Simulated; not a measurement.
## What Rb3Sb (model cell, started as anti-ReO3 type) distorts into

Which phase does Rb3Sb (model cell, started as anti-ReO3 type) fall into along its unstable mode, and how much energy does it gain?

Method: DFT PBEsol, scalar-relativistic, plane waves, PAW; PAW set soft_1.

Report form: the programs' logs are mostly left out.

The structure was built from a prototype and need not be the compound's stable phase.

## (1) Starting point

The structure is cubic, space group Pm-3m (No. 221). The conventional cell has a = 7.110 Å, b = 7.110 Å, c = 7.110 Å, α = 90.00°, β = 90.00°, γ = 90.00°. Nearest to Sb lie 6 Rb at 3.55 Å. Rb has 2 Sb at 3.55 Å nearest. Farther neighbours are not listed.

## (2) The dispersion

The cell comes from relaxations at this level that are not shown. Stability and thermal properties need the whole zone. Linear response on a 2×2×2 q mesh gives force constants as far as a supercell of that size would.

input.yaml reads:

```yaml
crystal:
  lattice:
    - [7.1098510963, 0.0, 0.0]
    - [0.0, 7.1098510963, 0.0]
    - [0.0, 0.0, 7.1098510963]
  atoms:
    - { symbol: Sb, position: [0.0, 0.0, 0.0] }
    - { symbol: Rb, position: [0.5, 0.0, 0.0] }
    - { symbol: Rb, position: [0.0, 0.5, 0.0] }
    - { symbol: Rb, position: [0.0, 0.0, 0.5] }
kpoints:
  mp_grid: { grid: [6, 6, 6] }
hamiltonian:
  xc: pbesol
  pseudopotentials: { kind: paw, paw: { folder: soft_1 }, xc_functional: pbe }
scf:
  occupations: { method: methfessel_paxton, width: 0.2 }
output:
  eigenvalues: true
phonons:
  method: dfpt
  qmesh: [2, 2, 2]
  temperatures: { t_max: 1000, t_step: 50 }
  qpath:
    path:
      - [[0.0, 0.0, 0.0], [0.0, 0.5, 0.0], [0.5, 0.5, 0.0], [0.0, 0.0, 0.0], [0.5, 0.5, 0.5], [0.0, 0.5, 0.0]]
      - [[0.5, 0.5, 0.5], [0.5, 0.5, 0.0]]
    npoints: 10
```

Command:

```sh
dft run input.yaml --threads 4 --pin off --max-ram 10240MiB --backend cpu --events-out ev --progress --plain --runs-dir out
```

The job ended after 5.2 min (4 threads of Arm Neoverse V1, shared host; peak memory 1.9 GiB).

Numbers from this step:

| Item | Value |
| --- | --- |
| volume per atom | 89.85 Å³ |
| gap on the k-mesh | 0 eV |
| sum-rule residual before enforcement | 4.60e-5 eV/Å² |
| lowest frequency on the path | -12.04 cm⁻¹ |
| point group | m-3m |
| highest frequency on the path or at a solved wavevector | 104.2 cm⁻¹ |
| highest optical mode at the zone centre (no LO-TO term) | 104.1 cm⁻¹ |
| lowest optical zone-centre mode | 22.35 cm⁻¹ |
| lowest mode on the q mesh (acoustic modes at Γ apart) | -12.04 cm⁻¹ |

Frequencies (cm⁻¹) solved at each irreducible wavevector; negative means imaginary. Frequencies by wavevector, by row:

```
q in reciprocal lattice units  star  mode 1  mode 2  mode 3  mode 4  mode 10  mode 11  mode 12
                        0 0 0     1       0       0       0    22.4    104.1    104.1    104.1
                     0 0 -0.5     3      11      11      26    26.5     85.5    104.1    104.1
                  0 -0.5 -0.5     3   -11.6    23.3      26      26     81.5     89.2    104.2
               -0.5 -0.5 -0.5     1     -12     -12     -12    43.8     81.4     81.4     93.3
```

Interpolated from a 2×2×2 q mesh. Phonon branches along the path, in cm⁻¹:

```
    point  branch 1  branch 2  branch 3  branch 4  branch 9  branch 10  branch 11  branch 12
        Γ         0         0         0        22        39        104        104        104
  halfway         8         8        24        24        53         99        104        104
        X        11        11        26        26        76         86        104        104
  halfway        10        16        25        26        75         85         99        104
        M       -12        23        26        26        75         82         89        104
  halfway        12        14        24        25        53         98        100        104
        Γ         0         0         0        22        39        104        104        104
  halfway        13        15        15        34        53         98         98        101
        R       -12       -12       -12        44        74         81         81         93
  halfway         8        11        14        35        75         85         98        100
        X        11        11        26        26        76         86        104        104
jump to R       -12       -12       -12        44        74         81         81         93
  halfway       -12         9         9        39        75         82         89        100
        M       -12        23        26        26        75         82         89        104
```

Symmetry leaves 4 wavevectors to solve. The lowest mode among them, the acoustic zeros apart, lies at q = (-0.5, -0.5, -0.5) and is imaginary, 12.0i cm⁻¹, so the energy falls along it.

## (3) The mode frozen in, largest atomic shift 0 Å

The mode followed lies at q = (-0.5, -0.5, -0.5) with frequency 12.0i cm⁻¹ and is 3-fold degenerate, the softest among the wavevectors solved. At small amplitude the distorted cell has space group no. 74 by a symmetry search on the positions. The undistorted cell that holds it gives the zero of energy on the same k mesh.

System of this step: Rb3Sb (model cell, started as anti-ReO3 type). The structure is cubic, space group Pm-3m (No. 221). The conventional cell has a = 7.110 Å, b = 7.110 Å, c = 7.110 Å, α = 90.00°, β = 90.00°, γ = 90.00°. Sb has 6 Rb at 3.55 Å nearest. Nearest to Rb lie 2 Sb at 3.55 Å. Farther neighbours are not listed.

input.yaml, the sections that differ from step 2:

```yaml
crystal:
  lattice:
    - [7.1098510963, 7.1098510963, 0.0]
    - [7.1098510963, 0.0, 7.1098510963]
    - [7.1098510963, 0.0, -7.1098510963]
  atoms:
    - { symbol: Sb, position: [0.0, 0.0, 0.0] }
    - { symbol: Sb, position: [0.0, 0.5, 0.5] }
    - { symbol: Rb, position: [0.0, 0.25, 0.25] }
    - { symbol: Rb, position: [0.0, 0.75, 0.75] }
    - { symbol: Rb, position: [0.5, 0.75, 0.75] }
    - { symbol: Rb, position: [0.5, 0.25, 0.25] }
    - { symbol: Rb, position: [0.0, 0.25, 0.75] }
    - { symbol: Rb, position: [0.0, 0.75, 0.25] }
output:
  forces: true
  stress: true
  eigenvalues: true
# kpoints, hamiltonian, scf: as in step 2
# phonons: removed
```

Run time: 15 s. Hardware: 4 threads; peak memory 1.4 GiB.

This step gave:

```
pressure                         : -0.007459 GPa
energy from the undistorted cell : 0 meV/atom
```

The run ends at a pressure of -0.01 GPa.

## (4) The mode frozen in, largest atomic shift 0.6 Å

The atoms are moved along the unstable eigenvector, the largest shift by 0.6 Å, with the cell fixed.

input.yaml, the sections that differ from step 3:

```yaml
crystal:
  lattice:
    - [7.1098510963, 7.1098510963, 0.0]
    - [7.1098510963, 0.0, 7.1098510963]
    - [7.1098510963, 0.0, -7.1098510963]
  atoms:
    - { symbol: Sb, position: [0.0, 0.0, 0.0] }
    - { symbol: Sb, position: [0.0, 0.5, 0.5] }
    - { symbol: Rb, position: [0.0, 0.220163646, 0.279836354] }
    - { symbol: Rb, position: [0.0, 0.779836354, 0.720163646] }
    - { symbol: Rb, position: [0.5, 0.779836354, 0.720163646] }
    - { symbol: Rb, position: [0.5, 0.220163646, 0.279836354] }
    - { symbol: Rb, position: [-0.059672708, 0.309672708, 0.809672708] }
    - { symbol: Rb, position: [0.059672708, 0.690327292, 0.190327292] }
# kpoints, hamiltonian, scf, output: as in step 3
```

It took 33 s on 4 threads; peak memory 1.9 GiB.

Numbers from this step:

```
pressure                         : -0.1849 GPa
energy from the undistorted cell : -1.901 meV/atom
```

The energy, extrapolated to zero smearing, is -1.90 meV/atom against the undistorted cell.

The run ends at a pressure of -0.18 GPa, with forces up to 0.0037 eV/Å.

## (5) Energy along the mode, all amplitudes (two of the runs are shown above)

An imaginary frequency means negative curvature, so the energy should fall and then rise again as anharmonic terms take over.

Numbers from this step:

| Quantity | Value |
| --- | --- |
| depth at the lowest point sampled | 1.901 meV/atom |
| largest atomic shift at that point | 0.6 Å |

Energy from the parent against largest atomic shift:

```
largest atomic shift (Å)  energy from the parent (meV/atom)
                   0.000                                  0
                   0.040                             -0.018
                   0.080                              -0.07
                   0.140                             -0.211
                   0.220                             -0.498
                   0.320                             -0.962
                   0.450                              -1.57
                   0.600                              -1.90
```

Displacement at unit largest shift by atom:

```
atom   x (Å)   y (Å)   z (Å)   size
 Sb1   0.000   0.000   0.000  0.000
 Sb2   0.000   0.000   0.000  0.000
 Rb3   0.000   0.000  -0.707  0.707
 Rb4   0.000   0.000   0.707  0.707
 Rb5   0.000   0.000   0.707  0.707
 Rb6   0.000   0.000  -0.707  0.707
 Rb7   0.707  -0.707   0.000  1.000
 Rb8  -0.707   0.707   0.000  1.000
```

The lowest of the steps tried is the last one, at 0.6 Å, 1.90 meV/atom below the parent; the bottom of the well need not coincide with a step.

## (6) Relaxing from the distorted cell

Starting from the lowest point found, all atoms and the cell are let go, so that strain and other modes of the same symmetry can join in.

Changes to input.yaml since step 4:

```diff
@@ -25 +25,6 @@
   eigenvalues: true
+relax:
+  adjacent_minimum: "off"
+  f_tol: 0.002
+  max_steps: 120
+  cell: { stress_tol: 0.03 }
```

It took 6.3 min on 4 threads; peak memory 2 GiB; 25 min of CPU time.

The steps of the relaxation:

```
step  energy less that of the first step (eV)  largest force component (eV/Å)  pressure (GPa)  volume (Å³)
   1                                   0.0000                          0.0026           -0.18       718.81
   2                                  -0.0084                          0.0052           -0.14       711.28
   3                                  -0.0366                          0.0208            0.02       676.34
   4                                  -0.0548                          0.0151           -0.01       660.89
   5                                  -0.0690                          0.0092           -0.04       641.63
   6                                  -0.0730                          0.0246           -0.03       623.66
   7                                  -0.0759                          0.0119            0.00       613.82
   8                                  -0.0774                          0.0059            0.03       617.28
   9                                  -0.0787                          0.0047            0.03       616.60
  10                                  -0.0800                          0.0047            0.01       615.09
  11                                  -0.0801                          0.0014            0.00       614.97
 12*                                  -0.0794                          0.0013            0.00       614.97
```

Relaxation steps marked * repeat the geometry before them on a plane-wave basis chosen anew for their cell, so energy and pressure can jump there.

The run keeps the 8 symmetry operations that it works with, so distortions that break them were not tested.

```
conventional cell, symmetrised  before   after   change
                         a (Å)  10.055  10.140   +0.8 %
                         b (Å)  14.220  13.240   -6.9 %
                         c (Å)  10.055   9.162   -8.9 %
              volume (Å³/atom)   89.85   76.87  -14.4 %
```

The atoms that moved most (Å, as changes of fractional coordinates times the final cell):

```
atom      dx      dy      dz  length
 Rb7   0.540  -0.540   0.000   0.764
 Rb8  -0.540   0.540   0.000   0.764
 Rb4   0.000   0.000   0.498   0.498
 Rb3   0.000   0.000  -0.498   0.498
 Rb6   0.000   0.000  -0.498   0.498
 Rb5   0.000   0.000   0.498   0.498
```

Numbers from this step:

* pressure: 0.002904 GPa
* volume per atom: 76.87 Å³

The distorted start has space group Imma; the relaxation ends in Imma.

## (7) The new phase in its own primitive cell

The relaxed structure is symmetrised, reduced to its primitive cell and relaxed tightly, as its phonons need.

input.yaml, the sections that differ from step 6:

```yaml
crystal:
  lattice:
    - [-5.0697717229, 6.6198477675, 4.5809883965]
    - [5.0697717229, -6.6198477675, 4.5809883965]
    - [5.0697717229, 6.6198477675, -4.5809883965]
  atoms:
    - { symbol: Sb, position: [0.0, 0.0, 0.0] }
    - { symbol: Sb, position: [0.5, 0.0, 0.5] }
    - { symbol: Rb, position: [0.3174307174, 0.0, 0.8174307174] }
    - { symbol: Rb, position: [0.6825692826, 0.0, 0.1825692826] }
    - { symbol: Rb, position: [0.6825692826, 0.5, 0.6825692826] }
    - { symbol: Rb, position: [0.3174307174, 0.5, 0.3174307174] }
    - { symbol: Rb, position: [0.893050636, 0.143050636, 0.75] }
    - { symbol: Rb, position: [0.106949364, 0.856949364, 0.25] }
relax:
  adjacent_minimum: "off"
  f_tol: 0.001
  max_steps: 60
  cell: { stress_tol: 0.01 }
# kpoints, hamiltonian, scf, output: as in step 6
```

Wall time 81 s (4 threads); peak memory 1.7 GiB.

Little changed from the start: no atom moved by 0.005 Å and no cell edge by 0.1 %.

This step gave:

| Quantity | Value |
| --- | --- |
| pressure | 0.001667 GPa |

The largest force component left is 0.56 meV/Å and the pressure is 0.002 GPa, within the tolerances set. The cell now holds 76.87 Å³/atom.

## (8) Modes of the new phase

A relaxed structure may still be a saddle point, so its zone-centre modes are computed. No field response is asked, since the mesh shows no gap.

input.yaml, the sections that differ from step 7:

```yaml
crystal:
  lattice:
    - [-5.0696701742, 6.6202507717, 4.5809643757]
    - [5.0696701742, -6.6202507717, 4.5809643757]
    - [5.0696701742, 6.6202507717, -4.5809643757]
  atoms:
    - { symbol: Sb, position: [0.0, 0.0, 0.0] }
    - { symbol: Sb, position: [0.5, 0.0, 0.5] }
    - { symbol: Rb, position: [0.3175148627, 0.0, 0.8175148627] }
    - { symbol: Rb, position: [0.6824851373, 0.0, 0.1824851373] }
    - { symbol: Rb, position: [0.6824851373, 0.5, 0.6824851373] }
    - { symbol: Rb, position: [0.3175148627, 0.5, 0.3175148627] }
    - { symbol: Rb, position: [0.893027972, 0.143027972, 0.75] }
    - { symbol: Rb, position: [0.106972028, 0.856972028, 0.25] }
output:
  eigenvalues: true
phonons:
  method: dfpt
# kpoints, hamiltonian, scf: as in step 7
# relax: removed
```

Run time: 8.7 min. Hardware: 4 threads; peak memory 7.6 GiB.

The run was cut off at the time limit after its SCF cycle had converged; no result of it is taken.

The program's message: “Warning:”

## (9) What came out

```yaml
unstable_mode_of_the_parent: q = (-0.5, -0.5, -0.5), 12i cm⁻¹
depth_at_the_lowest_point_sampled: 1.90 meV/atom
largest_atomic_shift_at_that_point: 0.6 Å
space_group_reached_within_0p01_a: Imma
energy_gained_over_the_parent_first_relaxation_on_the_mesh_of_the_frozen_mode: 11.8 meV/atom
volume_per_atom_phase_reached: 76.9 Å³
```

What this shows: Along this mode the structure falls into Imma, 11.8 meV/atom below the parent. At the parent's cell the well is 1.901 meV/atom deep on the steps tried, with its lowest point at a shift of 0.6 Å. That is the last step tried, so the steps alone don't bracket the bottom of the well. Relaxing atoms and cell changes the gain by +9.86 meV/atom against the lowest step (energies at zero smearing). Most of the total comes from this relaxation. The modes of the phase reached were not computed on this path. Of the 4 patterns followed to their end from this parent, this one ends 18.2 meV/atom above the lowest, R-3c. Each path keeps the symmetry of its pattern, so a lower phase may lie along a pattern not tried. With no gap, or one that is small against the smearing, the frequencies hang on the k mesh and the smearing, most of all near Kohn anomalies. Spin-orbit coupling is left out, which can matter for the heavy elements here. The PAW files were made for PBE and serve the other functionals too. A phonon run warned that its eigensolver left some bands unconverged in a pass. The starting cell was built on a prototype and not taken from a measurement, so the phase need not exist.

[Logs are printed without paths, hosts, clocks, repeated set-up lines and the standing remarks that a program may print on its own settings, such as how far it seeks lower states.]

[Hosts, paths, dates, database ids (printed as entryN), source tags and the programs' standing remarks are cut or masked in the printed files.]
